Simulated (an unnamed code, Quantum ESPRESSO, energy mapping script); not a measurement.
**ScNiO2 in the infinite layer structure: J from the energies of magnetic orders**

How strongly do the moments of ScNiO2 in the infinite layer structure couple under PBEsol+U (1.5 eV), QE, GBRV? The plan is to run several orders and fit a Heisenberg model.

Program: Quantum ESPRESSO 7.5. Level of theory: PBEsol with U = 1.5 eV on Ni d, ortho-atomic projectors; plane waves, U on orthogonalised atomic orbitals unless named otherwise, collinear spin, no spin–orbit coupling. Results are calculated unless marked as measured.

Most raw output is cut from this account.

## 1. The structure

It takes space group P4/mmm (No. 123, tetragonal). The conventional cell has a = 3.725 Å, b = 3.725 Å, c = 2.800 Å, α = 90.00°, β = 90.00°, γ = 90.00°. Nearest to Sc lie 8 O at 2.33 Å. Nearest to Ni lie 4 O at 1.86 Å. Nearest to O lie 2 Ni at 1.86 Å and 4 Sc at 2.33 Å. infinite layer prototype, lattice guessed from radii. Farther neighbours and most contacts between anions are not listed.

This cell was built for the study (infinite layer prototype, lattice guessed from radii), not taken from an experiment; the compound need not form in this structure.

The cell was relaxed beforehand in the unnamed code under LDA with U = 5.7 eV on Ni d, ortho-atomic projectors, from parallel moments.

A Hubbard U penalises fractional filling of the shell. It raises the cost of virtual hops to the neighbours, so couplings that rest on such hops usually weaken. These runs use Quantum ESPRESSO.

## 2. Parallel start in cell A (8 atoms)

The parallel order is the zero of energy for this cell and mesh.

The potential files are GBRV's for PBEsol; pw.x takes the functional from them. The tables below number the atoms in the order of the source structure, while pw.in lists the atoms with a U first.

The input, pw.in:

```
&control
  calculation = 'scf'
  prefix = 'pw'
  outdir = './tmp/'
  pseudo_dir = './pseudo/'
  verbosity = 'low'
/
&system
  ibrav = 0
  nat = 8
  ntyp = 3
  ecutwfc = 45
  ecutrho = 360
  nbnd = 57
  occupations = 'smearing'
  smearing = 'fd'
  degauss = 0.00367493
  nspin = 2
  starting_magnetization(1) = 0.1111
/
&electrons
  conv_thr = 2.0e-08
  electron_maxstep = 120
  mixing_beta = 0.3
  mixing_mode = 'plain'
/
ATOMIC_SPECIES
  Ni 58.6934 Ni.upf
  Sc 44.9559 Sc.upf
  O 15.9990 O.upf
CELL_PARAMETERS angstrom
  3.72454134 0.00000000 0.00000000
  0.00000000 3.72454134 0.00000000
  0.00000000 0.00000000 5.59902407
ATOMIC_POSITIONS crystal
  Ni 0.00000000 0.00000000 0.00000000
  Ni 0.00000000 0.00000000 0.50000000
  Sc 0.50000000 0.50000000 0.25000000
  Sc 0.50000000 0.50000000 0.75000000
  O 0.50000000 0.00000000 0.00000000
  O 0.50000000 0.00000000 0.50000000
  O 0.00000000 0.50000000 0.00000000
  O 0.00000000 0.50000000 0.50000000
K_POINTS automatic
  8 8 6 0 0 0
HUBBARD {ortho-atomic}
U Ni-3d 1.5
```

Launch:

```
$ OMP_NUM_THREADS=1 mpirun -n 4 pw.x -nk 4 -in pw.in > pw.out
```

It took 2.8 min on 4 MPI ranks of Arm Neoverse V2, shared host; peak memory 0.94 GiB.

Spin moment in the sphere by atom:

```csv
atom,spin moment in the sphere (μB)
Sc1,-0.013
Sc2,-0.013
Ni3,0.487
Ni4,0.487
O5,0.022
O6,0.022
O7,0.022
O8,0.022
```

The run ends ferromagnetic.

## 3. Compensated +− start in cell A (8 atoms)

This order reverses 2 of the 2 neighbours at 2.80 Å and 0 of the 4 neighbours at 3.73 Å, counted for an average magnetic atom.

Changes to pw.in since step 2:

```diff
@@ -10,6 +10,6 @@
   nat = 8
-  ntyp = 3
+  ntyp = 4
   ecutwfc = 45
   ecutrho = 360
-  nbnd = 57
+  nbnd = 55
   occupations = 'smearing'
@@ -19,2 +19,3 @@
   starting_magnetization(1) = 0.1111
+  starting_magnetization(2) = -0.1111
 /
@@ -27,3 +28,4 @@
 ATOMIC_SPECIES
-  Ni 58.6934 Ni.upf
+  Ni1 58.6934 Ni.upf
+  Ni2 58.6934 Ni.upf
   Sc 44.9559 Sc.upf
@@ -35,4 +37,4 @@
 ATOMIC_POSITIONS crystal
-  Ni 0.00000000 0.00000000 0.00000000
-  Ni 0.00000000 0.00000000 0.50000000
+  Ni1 0.00000000 0.00000000 0.00000000
+  Ni2 0.00000000 0.00000000 0.50000000
   Sc 0.50000000 0.50000000 0.25000000
@@ -46,2 +48,3 @@
 HUBBARD {ortho-atomic}
-U Ni-3d 1.5
+U Ni1-3d 1.5
+U Ni2-3d 1.5
```

Run time: 3 min. Hardware: 4 MPI ranks; peak memory 0.94 GiB.

Spin moment in the sphere by atom:

```csv
atom,spin moment in the sphere (μB)
Sc1,0.000
Sc2,0.000
Ni3,0.490
Ni4,-0.490
O5,0.025
O6,-0.024
O7,0.025
O8,-0.024
```

The run ends antiferromagnetic, 4.41 meV a magnetic atom below the parallel order of its cell, a difference that unlike orbital or electronic states can set, not exchange alone (energies taken at zero occupation width, not the printed F).

## 4. Parallel start in cell B (8 atoms)

A new cell needs its own zero of energy.

This run holds the same structure in another cell (a 3.725 → 2.800 Å, c 5.599 → 7.449 Å).

The input, pw.in:

```
&control
  calculation = 'scf'
  prefix = 'pw'
  outdir = './tmp/'
  pseudo_dir = './pseudo/'
  verbosity = 'low'
/
&system
  ibrav = 0
  nat = 8
  ntyp = 3
  ecutwfc = 45
  ecutrho = 360
  nbnd = 57
  occupations = 'smearing'
  smearing = 'fd'
  degauss = 0.00367493
  nspin = 2
  starting_magnetization(1) = 0.1111
/
&electrons
  conv_thr = 2.0e-08
  electron_maxstep = 120
  mixing_beta = 0.3
  mixing_mode = 'plain'
/
ATOMIC_SPECIES
  Ni 58.6934 Ni.upf
  Sc 44.9559 Sc.upf
  O 15.9990 O.upf
CELL_PARAMETERS angstrom
  0.00000000 0.00000000 2.79951203
  3.72454134 0.00000000 0.00000000
  0.00000000 7.44908269 0.00000000
ATOMIC_POSITIONS crystal
  Ni 0.00000000 0.00000000 0.00000000
  Ni 0.00000000 0.00000000 0.50000000
  Sc 0.50000000 0.50000000 0.25000000
  Sc 0.50000000 0.50000000 0.75000000
  O 0.00000000 0.50000000 0.00000000
  O 0.00000000 0.50000000 0.50000000
  O 0.00000000 0.00000000 0.25000000
  O 0.00000000 0.00000000 0.75000000
K_POINTS automatic
  11 8 4 0 0 0
HUBBARD {ortho-atomic}
U Ni-3d 1.5
```

Run time: 4.4 min. Hardware: 4 MPI ranks; peak memory 1.1 GiB; 17 min of CPU time.

The run ends ferromagnetic. For each magnetic atom its energy differs from the parallel run of the first cell by 0.31 meV, an error that one common reference would have brought in.

## 5. Run 4 (compensated +−; cell B, 8 atoms)

This order reverses 0 of the 2 neighbours at 2.80 Å and 2 of the 4 neighbours at 3.73 Å, counted for an average magnetic atom.

Changes to pw.in since step 4:

```diff
@@ -10,6 +10,6 @@
   nat = 8
-  ntyp = 3
+  ntyp = 4
   ecutwfc = 45
   ecutrho = 360
-  nbnd = 57
+  nbnd = 55
   occupations = 'smearing'
@@ -19,2 +19,3 @@
   starting_magnetization(1) = 0.1111
+  starting_magnetization(2) = -0.1111
 /
@@ -27,3 +28,4 @@
 ATOMIC_SPECIES
-  Ni 58.6934 Ni.upf
+  Ni1 58.6934 Ni.upf
+  Ni2 58.6934 Ni.upf
   Sc 44.9559 Sc.upf
@@ -35,4 +37,4 @@
 ATOMIC_POSITIONS crystal
-  Ni 0.00000000 0.00000000 0.00000000
-  Ni 0.00000000 0.00000000 0.50000000
+  Ni1 0.00000000 0.00000000 0.00000000
+  Ni2 0.00000000 0.00000000 0.50000000
   Sc 0.50000000 0.50000000 0.25000000
@@ -46,2 +48,3 @@
 HUBBARD {ortho-atomic}
-U Ni-3d 1.5
+U Ni1-3d 1.5
+U Ni2-3d 1.5
```

It took 4.9 min on 4 MPI ranks; peak memory 1.1 GiB.

The run ends antiferromagnetic, 10.89 meV a magnetic atom above the parallel order of its cell, a difference that unlike orbital or electronic states can set, not exchange alone (energies taken at zero occupation width, not the printed F).

## 6. Run 5 (parallel; cell C, 8 atoms)

The parallel order again, as the reference for this cell.

This run holds the same structure in another cell (b 3.725 → 5.267 Å, c 7.449 → 5.267 Å).

The input, pw.in:

```
&control
  calculation = 'scf'
  prefix = 'pw'
  outdir = './tmp/'
  pseudo_dir = './pseudo/'
  verbosity = 'low'
/
&system
  ibrav = 0
  nat = 8
  ntyp = 3
  ecutwfc = 45
  ecutrho = 360
  nbnd = 57
  occupations = 'smearing'
  smearing = 'fd'
  degauss = 0.00367493
  nspin = 2
  starting_magnetization(1) = 0.1111
/
&electrons
  conv_thr = 2.0e-08
  electron_maxstep = 120
  mixing_beta = 0.3
  mixing_mode = 'plain'
/
ATOMIC_SPECIES
  Ni 58.6934 Ni.upf
  Sc 44.9559 Sc.upf
  O 15.9990 O.upf
CELL_PARAMETERS angstrom
  0.00000000 0.00000000 -2.79951203
  3.72454134 3.72454134 0.00000000
  3.72454134 -3.72454134 0.00000000
ATOMIC_POSITIONS crystal
  Ni 0.00000000 0.00000000 0.00000000
  Ni 0.00000000 0.50000000 0.50000000
  Sc 0.50000000 0.50000000 0.00000000
  Sc 0.50000000 0.00000000 0.50000000
  O 0.00000000 0.25000000 0.25000000
  O 0.00000000 0.75000000 0.75000000
  O 0.00000000 0.25000000 0.75000000
  O 0.00000000 0.75000000 0.25000000
K_POINTS automatic
  11 6 6 0 0 0
HUBBARD {ortho-atomic}
U Ni-3d 1.5
```

It took 2.9 min on 4 MPI ranks; peak memory 0.94 GiB.

The run ends ferromagnetic. For each magnetic atom its energy differs from the parallel run of the first cell by 6.81 meV, an error that one common reference would have brought in.

## 7. Run 6 (compensated +−; cell C, 8 atoms)

This order reverses 0 of the 2 neighbours at 2.80 Å and 4 of the 4 neighbours at 3.73 Å, counted for an average magnetic atom.

Changes to pw.in since step 6:

```diff
@@ -10,6 +10,6 @@
   nat = 8
-  ntyp = 3
+  ntyp = 4
   ecutwfc = 45
   ecutrho = 360
-  nbnd = 57
+  nbnd = 55
   occupations = 'smearing'
@@ -19,2 +19,3 @@
   starting_magnetization(1) = 0.1111
+  starting_magnetization(2) = -0.1111
 /
@@ -27,3 +28,4 @@
 ATOMIC_SPECIES
-  Ni 58.6934 Ni.upf
+  Ni1 58.6934 Ni.upf
+  Ni2 58.6934 Ni.upf
   Sc 44.9559 Sc.upf
@@ -35,4 +37,4 @@
 ATOMIC_POSITIONS crystal
-  Ni 0.00000000 0.00000000 0.00000000
-  Ni 0.00000000 0.50000000 0.50000000
+  Ni1 0.00000000 0.00000000 0.00000000
+  Ni2 0.00000000 0.50000000 0.50000000
   Sc 0.50000000 0.50000000 0.00000000
@@ -46,2 +48,3 @@
 HUBBARD {ortho-atomic}
-U Ni-3d 1.5
+U Ni1-3d 1.5
+U Ni2-3d 1.5
```

Elapsed: 2.8 min, on 4 MPI ranks; peak memory 0.95 GiB.

The run ends antiferromagnetic, 0.50 meV a magnetic atom below the parallel order of its cell, a difference that unlike orbital or electronic states can set, not exchange alone (energies taken at zero occupation width, not the printed F).

## 8. From energies to couplings

Each energy difference is a sum of couplings weighted by the pairs that the order reverses. A few near shells are fitted to the differences by least squares. Energies are those extrapolated to zero occupation width, not the free energies F.

The orders that converged (zero: parallel moments in the same cell):

```csv
order,atoms,energy (meV a magnetic atom),moments (μB),moments kept as typed,"opposed neighbours at 2.80, 3.73 Å"
parallel in cell A,8,0.00,0.49,yes,"0, 0"
compensated +− in cell A,8,-4.41,0.49,yes,"2, 0"
parallel in cell B,8,0.00,0.50,yes,"0, 0"
compensated +− in cell B,8,10.89,0.46,yes,"0, 2"
parallel in cell C,8,0.00,0.42,yes,"0, 0"
compensated +− in cell C,8,-0.50,0.42,yes,"0, 4"
```

Couplings from the energies, with E = −Σ J e·e over ordered pairs:

```csv
pair,distance (Å),neighbours,J (meV)
Ni–Ni,2.80,2,-1.10
Ni–Ni,3.73,4,0.494
```

## 9. Outcome

* couplings: not to be trusted

**Reading.** Between the runs the occupations of the corrected shell change by more than 0.2 electrons in one orbital, or the parallel runs differ in their moments. Whether a run was caught in another orbital state or the shell answers to the reversal itself, the energy differences hold more than the exchange of fixed moments, so a Heisenberg reading is in doubt. The cell was built from a prototype and relaxed; a distortion that needs a larger cell, or another structure that the compound may prefer, is not captured.

[Logs and program files are shortened in this print: banners, set-up blocks, solver, clock and traceback lines can be left out without a mark of their own.]

[Logs are printed without paths, hosts, clocks, repeated set-up lines and the standing remarks that a program may print on its own settings, such as how far it seeks lower states.]

[Hosts, paths, dates, database ids (printed as entryN), source tags and the programs' standing remarks are cut or masked in the printed files.]

[Where a cell is said to come from a database of computed structures, the database is the Materials Project.]
